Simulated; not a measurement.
# Sn wire along [110], 58 atoms a period, H-terminated: bands by functional

Aim: is the Sn wire along [110], 58 atoms a period, H-terminated a metal or a semiconductor?

Calculated with an electronic-structure code; DFT PBE, plane waves, PAW; relaxation of a wire's period; PAW set soft_1, in the first sound run; inputs show where later runs differ.

Report form: the programs' logs are mostly left out.

### Step 1. The structure

The cell holds 82 atoms: 58 Sn and 24 H. Cell: a = 30.433 Å, b = 30.818 Å, c = 4.702 Å, α = 90.0°, β = 90.0°, γ = 90.0°. Vacuum lies along a and b. The structure's axis is c.

### Step 2. Relaxing the period

Band widths follow the bond lengths, so the wire is relaxed first. The atoms and the third cell vector are free; the box across stays fixed as vacuum. A Fermi-Dirac smearing is set since the result may be a metal. The pressure printed is a third of the stress's trace over the whole box, vacuum included; only the stress along the axis is relaxed.

Contents of input.yaml:

```yaml
crystal:
  lattice:
    - [30.433, 0.0, 0.0]
    - [0.0, 30.818, 0.0]
    - [0.0, 0.0, 4.7022600949]
  atoms:
    - { symbol: Sn, position: [0.199548614, 0.538143918, 0.0] }
    - { symbol: Sn, position: [0.199548614, 0.690725529, 0.0] }
    - { symbol: H, position: [0.220977229, 0.813381089, 0.0] }
    - { symbol: Sn, position: [0.254176814, 0.614434723, 0.0] }
    - { symbol: Sn, position: [0.254176814, 0.461853112, 0.0] }
    - { symbol: Sn, position: [0.254176814, 0.767016334, 0.0] }
    - { symbol: Sn, position: [0.418061413, 0.538143918, 0.0] }
    - { symbol: Sn, position: [0.418061413, 0.690725529, 0.0] }
[... 70 atom lines left out ...]
    - { symbol: Sn, position: [0.691202411, 0.309271501, 0.0] }
    - { symbol: Sn, position: [0.85508701, 0.385562306, 0.0] }
    - { symbol: H, position: [0.888286595, 0.339197552, 0.0] }
    - { symbol: H, position: [0.888286595, 0.431927061, 0.0] }
kpoints:
  mp_grid: { grid: [1, 1, 18] }
scf:
  occupations: { method: fermi_dirac, width: 0.05 }
hamiltonian:
  xc: pbe
  pseudopotentials: { kind: paw, paw: { folder: soft_1 } }
relax:
  cell: { fix: [a, b, alpha, beta, gamma] }
  max_steps: 45
  f_tol: 0.03
```

The run is started by

```sh
> dft run input.yaml --threads 16 --pin off --max-ram 61440MiB --backend cuda --events-out ev --progress --plain --runs-dir out --max-vram 78GiB
```

The job ended after 81 s (1 × NVIDIA GB200 with 16 threads of Arm Neoverse V2, shared host; peak memory 2.4 GiB; 6.2 min of CPU time).

Step by step:

```
step  energy less that of the first step (eV)  largest force component (eV/Å)  pressure (GPa)  volume (Å³)
   1                                   0.0000                          0.2139           -0.22      4410.18
   2                                   0.1088                          0.8304            0.14      4402.89
   3                                  -0.1708                          0.0780           -0.08      4406.88
   4                                  -0.2161                          0.0430           -0.04      4407.65
   5                                  -0.2557                          0.0469            0.00      4409.17
   6                                  -0.2731                          0.0288            0.00      4410.73
   7                                  -0.2780                          0.1106           -0.01      4410.01
   8                                  -0.2833                          0.0350           -0.01      4410.08
   9                                  -0.2845                          0.0063            0.00      4410.91
  10                                  -0.2846                          0.0063            0.00      4410.91
```

Relaxation step 2 was tried and not accepted.

Forces are held to the 4 operations that the run works with; a distortion that breaks them can't arise in this run.

```
cell as run  before  after  change
      c (Å)   4.702  4.703  +0.0 %
```

The atoms that moved most (Å, along periodic axes as changes of fractional coordinates times the final cell, across vacuum about the mean position):

```
atom      dx      dy     dz  length
 H23   0.206   0.540  0.000   0.578
 H29  -0.206   0.540  0.000   0.578
 H82   0.225  -0.530  0.000   0.576
 H26  -0.225  -0.530  0.000   0.576
 H30   0.361   0.405  0.000   0.543
 H24  -0.361   0.405  0.000   0.543
 H25   0.347  -0.394  0.000   0.525
 H81  -0.347  -0.394  0.000   0.525
```

This step gave:

```yaml
energy_at_zero_smearing: -349779.1052 eV
cell_length_along_the_wire: 4.703 Å
```

The cell's length comes to 4.703 Å with spin left out.

### Step 3. The perfect wire

This step: DFT PBE, plane waves, PAW; bands of a perfect wire; PAW set soft_1.

At the relaxed period the bands are computed along the axis; those that cross an energy going forward count the channels that a perfect wire would open there.

Contents of input.yaml:

```yaml
crystal:
  lattice:
    - [30.433, 0.0, 0.0]
    - [0.0, 30.818, 0.0]
    - [0.0, 0.0, 4.7030424174]
  atoms:
    - { symbol: Sn, position: [0.199434174, 0.538215468, 0.0] }
    - { symbol: Sn, position: [0.199989808, 0.691397452, 0.0] }
    - { symbol: H, position: [0.224160667, 0.811323015, 0.0] }
    - { symbol: Sn, position: [0.25332881, 0.614632839, 0.0] }
    - { symbol: Sn, position: [0.2532237, 0.461699292, 0.0] }
    - { symbol: Sn, position: [0.257015696, 0.764901841, 0.0] }
    - { symbol: Sn, position: [0.417195568, 0.53795164, 0.0] }
    - { symbol: Sn, position: [0.41821583, 0.689805343, 0.0] }
[... 70 atom lines left out ...]
    - { symbol: Sn, position: [0.690194987, 0.309731664, 0.0] }
    - { symbol: Sn, position: [0.852908893, 0.377558899, 0.0] }
    - { symbol: H, position: [0.87689074, 0.326426274, 0.0] }
    - { symbol: H, position: [0.895673901, 0.414726874, 0.0] }
kpoints:
  mp_grid: { grid: [1, 1, 18] }
  band_path: { path: ["Γ", Z], npoints: 90 }
scf:
  occupations: { method: fermi_dirac, width: 0.05 }
hamiltonian:
  xc: pbe
  pseudopotentials: { kind: paw, paw: { folder: soft_1 } }
output:
  dos: { e_range: [-5, 4] }
  write_potential: true
  write_density: true
  volumetric_format: npy
```

Run time: 81 s. Hardware: 1 × NVIDIA GB200 with 16 threads; peak memory 8.7 GiB; 7.6 min of CPU time.

Numbers from this step:

- energy at zero smearing: -349779.1053 eV
- band gap: 0.09858 eV

The electronic bands at the labelled points (eV, zero at the Fermi level; v1 is the highest filled band, c1 the lowest empty one):

```
  point     v4     v3     v2     v1    c1    c2    c3    c4
      Γ  -0.42  -0.36  -0.16  -0.06  0.04  0.33  0.34  0.45
halfway  -0.86  -0.86  -0.80  -0.66  0.86  0.87  1.27  1.39
      Z  -1.23  -1.23  -1.20  -1.20  0.59  0.59  1.14  1.14
```

The gap is 0.0986 eV, with spin left out.

On this path the gap is direct, 0.10 eV, with the valence top at Γ and the conduction bottom at Γ.

### Step 4. Levels at the same atoms, cutoff 500 eV, k-mesh 1×1×13

This step: DFT r2SCAN, plane waves, PAW; bands of a perfect wire at the PBE geometry; PAW set soft_1.

The atoms stay at the PBE geometry and the functional changes. r2SCAN also reads the kinetic-energy density; it often gives larger moments and wider gaps than PBE, at a higher cost. Against the first PBE run of this kind, the cutoff is 500 eV against 420 and the mesh along the wire has 13 points against 18.

Edit input.yaml of step 3 so:

```diff
@@ -89,3 +89,3 @@
 kpoints:
-  mp_grid: { grid: [1, 1, 18] }
+  mp_grid: { grid: [1, 1, 13] }
   band_path: { path: ["Γ", Z], npoints: 90 }
@@ -94,8 +94,3 @@
 hamiltonian:
-  xc: pbe
+  xc: r2scan
   pseudopotentials: { kind: paw, paw: { folder: soft_1 } }
-output:
-  dos: { e_range: [-5, 4] }
-  write_potential: true
-  write_density: true
-  volumetric_format: npy
```

The job ended after 95 s (1 × NVIDIA GB200 with 16 threads; peak memory 7 GiB; 7.5 min of CPU time).

This step gave:

```
energy at zero smearing : -350616.3098 eV
band gap                : 0.3499 eV
```

The electronic bands at the labelled points (eV, zero at the Fermi level; v1 is the highest filled band, c1 the lowest empty one):

```
  point     v4     v3     v2     v1    c1    c2    c3    c4
      Γ  -0.57  -0.50  -0.29  -0.18  0.17  0.41  0.43  0.54
halfway  -1.03  -1.02  -0.96  -0.81  0.97  0.98  1.40  1.45
      Z  -1.42  -1.42  -1.39  -1.39  0.69  0.69  1.25  1.25
```

The gap is 0.350 eV, against 0.0986 eV under PBE at the relaxed period.

### Step 5. Outcome

```yaml
cell_length_pbe: 4.703 Å
gap_pbe: 0.0986 eV
gap_r2scan: 0.350 eV
```

In words: Under PBE the cell's length is 4.70 Å, and a gap of 0.10 eV makes it a semiconductor. At the relaxed period the wire is gapped under every functional, from 0.10 eV (PBE) to 0.35 eV (r2SCAN). Weak screening in one dimension makes quasiparticle gaps larger than the semilocal gaps, as a rule. Where the gap is under about 0.35 eV, the smearing of 0.05 eV partly fills the band edges in the SCF.

[Logs are printed without paths, hosts, clocks, repeated set-up lines and the standing remarks that a program may print on its own settings, such as how far it seeks lower states.]

[Hosts, paths, dates, database ids (printed as entryN), source tags and the programs' standing remarks are cut or masked in the printed files.]
